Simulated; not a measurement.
Entries from a set of simulations; values are calculated unless marked as measured.

### SiC(111) slab, H on both faces (150 atoms): support functions against a reference

The cell holds 150 atoms: 50 Si, 50 C and 50 H. Cell: a = 15.415 Å, b = 15.415 Å, c = 15.717 Å, α = 90.0°, β = 90.0°, γ = 60.0°. It derives from SiC (zinc-blende). zinc-blende SiC (a = 4.36 A), (111) slab of 4 atomic planes, 5 x 5 surface cells, H on the broken bonds of both faces, 10 A of vacuum; displaced by a Gaussian of 0.02 A. Regions: slab, 100 atoms (50 Si and 50 C); hydrogen, 50 atoms (50 H). Vacuum lies along c.

- method: Kohn-Sham DFT, PBE+D4, PAW (set soft_2), plane waves (and 3 further levels or steps)
- program: unnamed code
- settings of one run: cutoff 420 eV, 1×1×1 k-mesh, fixed occupations, threads 4, repeats 1×1×1, PAW set soft 2
- cost: 11 runs, 27 min in all on 4 threads of Arm Neoverse V1, shared host (the runs of this entry)
- notes: One k-point samples the zone, so gaps and level spacings can miss the band edges. The program’s warnings: xc potential rough in thin density. The geometry was built by rule, was displaced at random and isn’t relaxed at this level: its force components are 0.72 eV/Å r.m.s. Beside vacuum, support functions can miss their usual error bounds without a warning.
- free energy per atom: -301.1698 eV/atom
- r.m.s. force component: 0.7187 eV/Å
- spacing of highest filled and lowest empty level: 2.72 eV
- wall time of the 11 DFT runs: 27 min

Against plane waves at 420 eV, the forces differ by 3.3 meV/Å (0.46 %) with support functions medium, and by 1.9 meV/Å in the closest run (support functions medium, spacing 0.263 Å). At 150 atoms the fastest of the runs at a preset level, support functions low, takes roughly 2.1 times the time of plane waves (whose run also made extra analyses, so the like-for-like ratio is larger), in 11 SCF cycles against 8.

[Hosts, paths, dates, database ids (printed as entryN), source tags and the programs' standing remarks are cut or masked in the printed files.]
